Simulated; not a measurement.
# Twisted graphene bilayer, 50.57° (148 atoms): cost and accuracy of settings

Aim: see how far forces and energy of twisted graphene bilayer, 50.57° (148 atoms) move when the settings change, and what each change costs.

Method: Kohn-Sham DFT, PBE+D3(BJ), PAW (set soft_2), plane waves.

This is a report of a sequence of runs, with most program output left out.

## Step 1: The structure

The cell holds 148 atoms: 148 C. Its edges and angles: a = 14.964 Å, b = 14.964 Å, c = 15.530 Å, α = 90.0°, β = 90.0°, γ = 120.0°. It derives from C (graphene). Graphene (a = 2.46 Å) under graphene (a = 2.46 Å), bilayer, commensurate cell of 37 unit cells a layer, twist 50.57 deg; facing planes 3.53 Å apart as built; 12 Å of vacuum; minimised with a classical potential. Regions: layer 1, 74 atoms (74 C); layer 2, 74 atoms (74 C). Vacuum lies along c.

Before any run, some limits are plain. One k-point is far too coarse for the carbon or group-IV sheet, and it can put spurious forces of up to about 1 eV/Å on the sheet's atoms. Beside vacuum, support functions can miss their usual error bounds without a warning. Only the Γ point is sampled in the main run, in a cell whose shortest periodic width is 13 Å.

## Step 2: Plane-wave single point

This run is the reference for what follows, at a cutoff of 420 eV.

Input file input.yaml:

```yaml
crystal:
  lattice:
    - [14.9636, 0.0, 0.0]
    - [-7.4818, 12.95886, 0.0]
    - [0.0, 0.0, 15.53]
  atoms:
    - { symbol: C, position: [0.11713, 0.82884, 0.39044] }
    - { symbol: C, position: [0.12614, 0.73875, 0.39056] }
    - { symbol: C, position: [0.1982, 0.01803, 0.39038] }
    - { symbol: C, position: [0.20722, 0.92795, 0.39045] }
    - { symbol: C, position: [0.14414, 0.55856, 0.39063] }
    - { symbol: C, position: [0.15314, 0.46847, 0.39063] }
    - { symbol: C, position: [0.22524, 0.74776, 0.3906] }
    - { symbol: C, position: [0.23424, 0.65766, 0.39068] }
    - { symbol: C, position: [0.30631, 0.93695, 0.39054] }
    - { symbol: C, position: [0.31532, 0.84686, 0.39063] }
    - { symbol: C, position: [0.09008, 0.0991, 0.39029] }
    - { symbol: C, position: [0.0991, 0.00902, 0.39029] }
    - { symbol: C, position: [0.17116, 0.28829, 0.39044] }
    - { symbol: C, position: [0.18017, 0.1982, 0.39038] }
    - { symbol: C, position: [0.25224, 0.47748, 0.3906] }
    - { symbol: C, position: [0.26125, 0.38739, 0.39056] }
    - { symbol: C, position: [0.33333, 0.66667, 0.39065] }
    - { symbol: C, position: [0.34234, 0.57657, 0.39068] }
    - { symbol: C, position: [0.41442, 0.85586, 0.39063] }
    - { symbol: C, position: [0.42343, 0.76576, 0.39068] }
    - { symbol: C, position: [0.49549, 0.04505, 0.39063] }
    - { symbol: C, position: [0.50451, 0.95495, 0.39063] }
    - { symbol: C, position: [0.27927, 0.20722, 0.39045] }
    - { symbol: C, position: [0.28829, 0.11713, 0.39044] }
    - { symbol: C, position: [0.36035, 0.3964, 0.39058] }
    - { symbol: C, position: [0.36936, 0.30631, 0.39054] }
    - { symbol: C, position: [0.44144, 0.58558, 0.39063] }
    - { symbol: C, position: [0.45045, 0.49549, 0.39063] }
    - { symbol: C, position: [0.52252, 0.77476, 0.3906] }
    - { symbol: C, position: [0.53153, 0.68468, 0.39063] }
    - { symbol: C, position: [0.6036, 0.96395, 0.39058] }
    - { symbol: C, position: [0.61261, 0.87386, 0.39056] }
    [... 110 atom lines left out ...]
    - { symbol: C, position: [0.06305, 0.69369, 0.60946] }
    - { symbol: C, position: [0.07205, 0.79278, 0.60955] }
    - { symbol: C, position: [0.95495, 0.50451, 0.60937] }
    - { symbol: C, position: [0.96395, 0.6036, 0.60942] }
    - { symbol: C, position: [0.98197, 0.8018, 0.60962] }
    - { symbol: C, position: [0.99098, 0.9009, 0.60971] }
kpoints:
  mp_grid: { grid: [1, 1, 1] }
hamiltonian:
  xc: pbe
  dispersion: d3bj
scf:
  occupations: { method: gaussian, width: 0.025 }
output:
  forces: true
  populations: true
  dos:
    method: { smearing: { sigma: 0.15 } }
    de: 0.1
    projected:
      site_lists:
        C: [C]
        layer_1: [0, 1, 2, 3, 4, 5, 6, 7, 8, 9, 10, 11, 12, 13, 14, 15, 16, 17, 18, 19, 20, 21, 22, 23, 24, 25, 26, 27, 28, 29, 30, 31, 32, 33, 34, 35, 36, 37, 38, 39, 40, 41, 42, 43, 44, 45, 46, 47, 48, 49, 50, 51, 52, 53, 54, 55, 56, 57, 58, 59, 60, 61, 62, 63, 64, 65, 66, 67, 68, 69, 70, 71, 72, 73]
        layer_2: [74, 75, 76, 77, 78, 79, 80, 81, 82, 83, 84, 85, 86, 87, 88, 89, 90, 91, 92, 93, 94, 95, 96, 97, 98, 99, 100, 101, 102, 103, 104, 105, 106, 107, 108, 109, 110, 111, 112, 113, 114, 115, 116, 117, 118, 119, 120, 121, 122, 123, 124, 125, 126, 127, 128, 129, 130, 131, 132, 133, 134, 135, 136, 137, 138, 139, 140, 141, 142, 143, 144, 145, 146, 147]
  eigenvalues: true
  write_density: true
  write_potential: true
  volumetric_format: npy
  elf: true
```

Started as:

```bash
$ dft run input.yaml --threads 4 --pin off --max-ram 8192MiB --backend cpu --events-out ev --progress --plain --runs-dir out
```

It took 61 s on 4 threads of Intel Xeon Platinum 8488C (Sapphire Rapids), shared host; peak memory 3.8 GiB.

The program notes that positions were snapped to a detected symmetry.

Numbers from this run:

- free energy: -37158.1478 eV
- free energy per atom: -251.0686 eV/atom
- SCF cycles: 9
- r.m.s. force component: 0.01519 eV/Å
- longest force: 0.03441 eV/Å
- Fermi energy: 0.6634 eV
- potential in mid-vacuum, over the Fermi level: 4.227 eV
- potential 4.5 Å over the upper face: 4.227 eV
- potential 4.5 Å under the lower face: 4.227 eV
- spilling of the projection: 0.009773

The r.m.s. force component of 0.015 eV/Å sets the scale for the differences below.

## Step 3: Functional LDA (no dispersion)

LDA has no gradient correction and tends to overbind. Besides, the dispersion term is dropped.

This step: Kohn-Sham DFT, LDA, PAW (set soft_2), plane waves.

Changes to input.yaml since step 2:

```diff
@@ -10,4 +10,3 @@
 hamiltonian:
-  xc: pbe
-  dispersion: d3bj
+  xc: lda
 scf:
@@ -18,3 +17,3 @@
   dos:
-    method: { smearing: { sigma: 0.15 } }
+    method: { smearing: { sigma: 0.1 } }
     de: 0.1
@@ -26,5 +25 @@
   eigenvalues: true
-  write_density: true
-  write_potential: true
-  volumetric_format: npy
-  elf: true
```

Wall time 47 s (4 threads); peak memory 3.4 GiB; 2.9 min of CPU time.

Keys that differ from the reference: hamiltonian.dispersion removed and hamiltonian.xc = "lda".

Forces differ from the reference by 5.2 meV/Å r.m.s.

## Step 4: Dispersion D4

One dispersion term is swapped for another; the reference holds D3(BJ). Such a term doesn't depend on the density, so the levels stay.

This step: Kohn-Sham DFT, PBE+D4, PAW (set soft_2), plane waves.

Changes to input.yaml since step 3:

```diff
@@ -10,3 +10,4 @@
 hamiltonian:
-  xc: lda
+  xc: pbe
+  dispersion: d4
 scf:
@@ -17,3 +18,3 @@
   dos:
-    method: { smearing: { sigma: 0.1 } }
+    method: { smearing: { sigma: 0.15 } }
     de: 0.1
```

The job ended after 54 s (4 threads; peak memory 3.7 GiB).

Forces differ from the reference by 5.5 meV/Å r.m.s.

## Step 5: Isolated slab (cell lengthened by the program)

Periodic images along the normal couple through the vacuum; this run cuts them off.

This step: Kohn-Sham DFT, PBE+D3(BJ), PAW (set soft_2), plane waves.

Changes to input.yaml since step 4:

```diff
@@ -7,2 +7,3 @@
     [... the 148 atom lines of step 2 ...]
+  periodic: [true, true, false]
 kpoints:
@@ -11,3 +12,3 @@
   xc: pbe
-  dispersion: d4
+  dispersion: d3bj
 scf:
@@ -18,3 +19,3 @@
   dos:
-    method: { smearing: { sigma: 0.15 } }
+    method: { smearing: { sigma: 0.1 } }
     de: 0.1
@@ -26 +27,4 @@
   eigenvalues: true
+  write_density: true
+  write_potential: true
+  volumetric_format: npy
```

Wall time 99 s (4 threads); peak memory 6.7 GiB; 6.2 min of CPU time.

The program notes that it set the height of the cell itself.

Forces differ from the reference by 0.047 meV/Å r.m.s.; the energy by +0.32 meV/atom. It took 99 s and 9 cycles; the reference's time can't be set against it, since the two runs asked for unlike analyses.

The run gave:

| Property | Result |
| --- | --- |
| free energy | -37158.0998 eV |
| free energy per atom | -251.0682 eV/atom |
| SCF cycles | 9 |
| r.m.s. force component | 0.01515 eV/Å |
| longest force | 0.03435 eV/Å |
| Fermi energy | -4.227 eV |
| potential 4.5 Å over the upper face | 4.227 eV |
| potential 4.5 Å under the lower face | 4.227 eV |
| spilling of the projection | 0.009773 |

The mean of these charges, 0.039 e, is only the charge that the projection spills.

Löwdin charges by element (they lack the spilled electrons, 0.039 e an atom on average):

| element | coordination | atoms | mean charge (e) | spread | least | most |
| --- | --- | --- | --- | --- | --- | --- |
| C | all | 148 | 0.0391 | 6.0e-4 | 0.0379 | 0.0404 |

By region:

| region | atoms | mean length of the force (eV/Å) |
| --- | --- | --- |
| layer 1 | 74 | 0.025 |
| layer 2 | 74 | 0.025 |

Density of states as counts of states in windows of 1 eV (from the Fermi level), total and the larger projections:

| from (eV) | to (eV) | total | C p | layer 1 | layer 2 | C s |
| --- | --- | --- | --- | --- | --- | --- |
| -18 | -17 | 41.4 | 14.4 | 20.4 | 20.4 | 26.3 |
| -17 | -16 | 6.6 | 2.4 | 3.2 | 3.2 | 4.0 |
| -16 | -15 | 47.9 | 21.4 | 23.7 | 23.7 | 25.9 |
| -15 | -14 | 22.1 | 10.8 | 10.9 | 10.9 | 11.0 |
| -14 | -13 | 2.0 | 1.0 | 1.0 | 1.0 | 1.0 |
| -13 | -12 | 21.7 | 14.8 | 10.7 | 10.7 | 6.7 |
| -12 | -11 | 50.3 | 33.2 | 24.9 | 24.9 | 16.6 |
| -11 | -10 | 0.0 | 0.0 | 0.0 | 0.0 | 0.0 |
| -10 | -9 | 24.0 | 21.7 | 11.9 | 11.9 | 2.0 |
| -9 | -8 | 49.9 | 38.5 | 24.8 | 24.8 | 11.1 |
| -8 | -7 | 57.0 | 53.4 | 28.1 | 28.1 | 2.7 |
| -7 | -6 | 41.3 | 40.2 | 20.4 | 20.4 | 0.7 |
| -6 | -5 | 77.6 | 74.7 | 38.6 | 38.6 | 2.4 |
| -5 | -4 | 42.2 | 41.5 | 21.0 | 21.0 | 0.4 |
| -4 | -3 | 29.7 | 29.6 | 14.8 | 14.8 | 0.0 |
| -3 | -2 | 27.2 | 27.2 | 13.6 | 13.6 | 0.0 |
| -2 | -1 | 23.0 | 22.9 | 11.5 | 11.5 | 0.0 |
| -1 | 1 | 0.0 | 0.0 | 0.0 | 0.0 | 0.0 |
| 1 | 2 | 24.2 | 23.7 | 11.9 | 11.9 | 0.0 |
| 2 | 3 | 47.8 | 45.8 | 22.9 | 22.9 | 0.0 |
| 3 | 4 | 4.0 | 0.0 | 0.0 | 0.0 | 0.0 |
| 4 | 5 | 28.0 | 0.8 | 0.4 | 0.4 | 0.0 |

Between -20 and -18 eV lie 28 more states.

The levels nearest the highest filled one (over half full), pooled over k-points and spins:

| level less the highest filled one (eV) | occupation |
| --- | --- |
| -0.0112 | 2 |
| -0.0112 | 2 |
| -0.011 | 2 |
| -0.011 | 2 |
| 0 | 2 |
| 0 | 2 |
| 2.70 | 0 |
| 2.70 | 0 |
| 2.72 | 0 |
| 2.72 | 0 |
| 2.72 | 0 |
| 2.72 | 0 |

Planar average of the electrostatic potential energy along the normal, with the Fermi level as zero, after a running mean with a triangular window 4 Å wide at its base:

| height (Å) | potential energy (eV) |
| --- | --- |
| 0.0 | 4.23 |
| 0.9 | 4.23 |
| 1.7 | 4.23 |
| 2.6 | 4.22 |
| 3.5 | 3.88 |
| 4.4 | 0.60 |
| 5.2 | -5.25 |
| 6.1 | -8.90 |
| 6.9 | -5.22 |
| 7.8 | -2.71 |
| 8.6 | -5.57 |
| 9.6 | -8.68 |
| 10.5 | -3.85 |
| 11.3 | 1.79 |
| 12.2 | 4.05 |
| 13.0 | 4.22 |
| 13.9 | 4.23 |
| 14.7 | 4.23 |
| 15.7 | 4.23 |
| 16.6 | 4.23 |
| 17.4 | 4.23 |
| 18.3 | 4.23 |
| 19.1 | 4.23 |
| 20.0 | 4.23 |
| 20.8 | 4.23 |
| 21.8 | 4.23 |
| 22.7 | 4.23 |
| 23.5 | 4.23 |
| 24.4 | 4.23 |
| 25.2 | 4.23 |
| 26.1 | 4.23 |
| 26.9 | 4.23 |
| 27.9 | 4.23 |
| 28.8 | 4.23 |
| 29.6 | 4.23 |
| 30.5 | 4.23 |

## Step 6: K-mesh 2×2×1

A denser mesh tests the sampling of the Brillouin zone.

Changes to input.yaml since step 5:

```diff
@@ -7,5 +7,4 @@
     [... the 148 atom lines of step 2 ...]
-  periodic: [true, true, false]
 kpoints:
-  mp_grid: { grid: [1, 1, 1] }
+  mp_grid: { grid: [2, 2, 1] }
 hamiltonian:
@@ -17,5 +16,5 @@
   forces: true
-  populations: true
+  populations: intrinsic
   dos:
-    method: { smearing: { sigma: 0.1 } }
+    method: { smearing: { sigma: 0.15 } }
     de: 0.1
@@ -27,4 +26 @@
   eigenvalues: true
-  write_density: true
-  write_potential: true
-  volumetric_format: npy
```

Wall time 100 s (4 threads); peak memory 7.2 GiB; 6.4 min of CPU time.

The program notes that it cut back its work space to fit the memory limit.

Forces differ from the reference by 5.9 meV/Å r.m.s.; the energy by +14 meV/atom. It took 100 s and 11 cycles; the reference's time can't be set against it, since the two runs asked for unlike analyses.

## Step 7: Support functions low

With localised support functions most steps grow linearly with size, though the diagonalisation grows faster unless the density matrix is cut; this run measures error and cost at this size.

This step: Kohn-Sham DFT, PBE+D3(BJ), PAW (set soft_2), localised support functions (low).

Changes to input.yaml since step 6:

```diff
@@ -8,3 +8,3 @@
 kpoints:
-  mp_grid: { grid: [2, 2, 1] }
+  mp_grid: { grid: [1, 1, 1] }
 hamiltonian:
@@ -14,7 +14,10 @@
   occupations: { method: gaussian, width: 0.025 }
+  eigensolver: { kind: { support_functions: { accuracy: low } } }
+  mixing: { beta: 0.4 }
+  max_iter: 150
 output:
   forces: true
-  populations: intrinsic
+  populations: true
   dos:
-    method: { smearing: { sigma: 0.15 } }
+    method: { smearing: { sigma: 0.08 } }
     de: 0.1
```

Wall time 2.4 min (4 threads); peak memory 5.4 GiB; 9.5 min of CPU time.

The program notes that the band table was not solved further than the SCF left it and it switched symmetry off.

Keys that differ from the reference: support_functions.accuracy = "low", scf.max_iter = 150 and scf.mixing.beta = 0.4.

Forces differ from the reference by 2.2 meV/Å r.m.s.; the energy by -3.8 meV/atom. It took 2.4 min and 10 cycles; the reference's time can't be set against it, since the two runs asked for unlike analyses.

## Step 8: Cutoff 500 eV

The basis is enlarged, to see how much basis error the reference still holds. It goes from 420 to 500 eV.

This step: Kohn-Sham DFT, PBE+D3(BJ), PAW (set soft_2), plane waves.

Changes to input.yaml since step 7:

```diff
@@ -14,10 +14,7 @@
   occupations: { method: gaussian, width: 0.025 }
-  eigensolver: { kind: { support_functions: { accuracy: low } } }
-  mixing: { beta: 0.4 }
-  max_iter: 150
 output:
   forces: true
-  populations: true
+  populations: intrinsic
   dos:
-    method: { smearing: { sigma: 0.08 } }
+    method: { smearing: { sigma: 0.15 } }
     de: 0.1
@@ -29 +26,3 @@
   eigenvalues: true
+basis:
+  ecutwfc: "500 eV"
```

Elapsed: 69 s, on 4 threads; peak memory 4.7 GiB.

Forces differ from the reference by 0.16 meV/Å r.m.s.; the energy by -2.8 meV/atom.

## Step 9: A run with a doubtful setting

A doubtful change is made on purpose, to see how the program answers.

input.yaml, the sections that differ from step 8:

```yaml
scf:
  occupations: { method: gaussian, width: 0.025 }
  max_iter: 1
output:
  forces: true
# crystal, kpoints, hamiltonian: as in step 8
# basis: removed
```

It took 9.6 s on 4 threads; peak memory 3.5 GiB.

The program's message: “Error: did not converge after 1 iterations: dr2 = 1.98e-1 (threshold 1.00e-7), under the density mixer `msr1`, which `scf.mixing.algorithm: auto` chose by the deck's other keys (type `scf.mixing.algor …”

The fault in the input: too few SCF iterations (scf.max_iter = 1). The fix is to allow more cycles.

## Step 10: Cost against change

Differences are against the plane-wave reference (Kohn-Sham DFT, PBE+D3(BJ), PAW (set soft_2), plane waves), whose r.m.s. force component is 0.0152 eV/Å. Energies are set beside the reference only for runs with its functional, potentials and electron count. Times are for 4 threads of Intel Xeon Platinum 8488C (Sapphire Rapids), shared host. The reference's time includes ELF and grids, which some other runs skip.

| run | Δ force, r.m.s. (meV/Å) | Δ energy (meV/atom) | cycles | time | host memory (GiB) |
| --- | --- | --- | --- | --- | --- |
| reference | - | - | 9 | 61 s | 3.8 |
| functional LDA (no dispersion) | 5.16 | - | 9 | 47 s | 3.4 |
| dispersion D4 | 5.51 | - | 9 | 54 s | 3.7 |
| isolated slab (cell lengthened by the program) | 0.047 | 0.324 | 9 | 99 s | 6.7 |
| k-mesh 2×2×1 | 5.91 | 14.0 | 11 | 100 s | 7.2 |
| support functions low | 2.21 | -3.81 | 10 | 2.4 min | 5.4 |
| cutoff 500 eV | 0.158 | -2.80 | 9 | 69 s | 4.7 |

[end of part 1 of 2]

[Logs are printed without paths, hosts, clocks, repeated set-up lines and the standing remarks that a program may print on its own settings, such as how far it seeks lower states.]

[Hosts, paths, dates, database ids (printed as entryN), source tags and the programs' standing remarks are cut or masked in the printed files.]
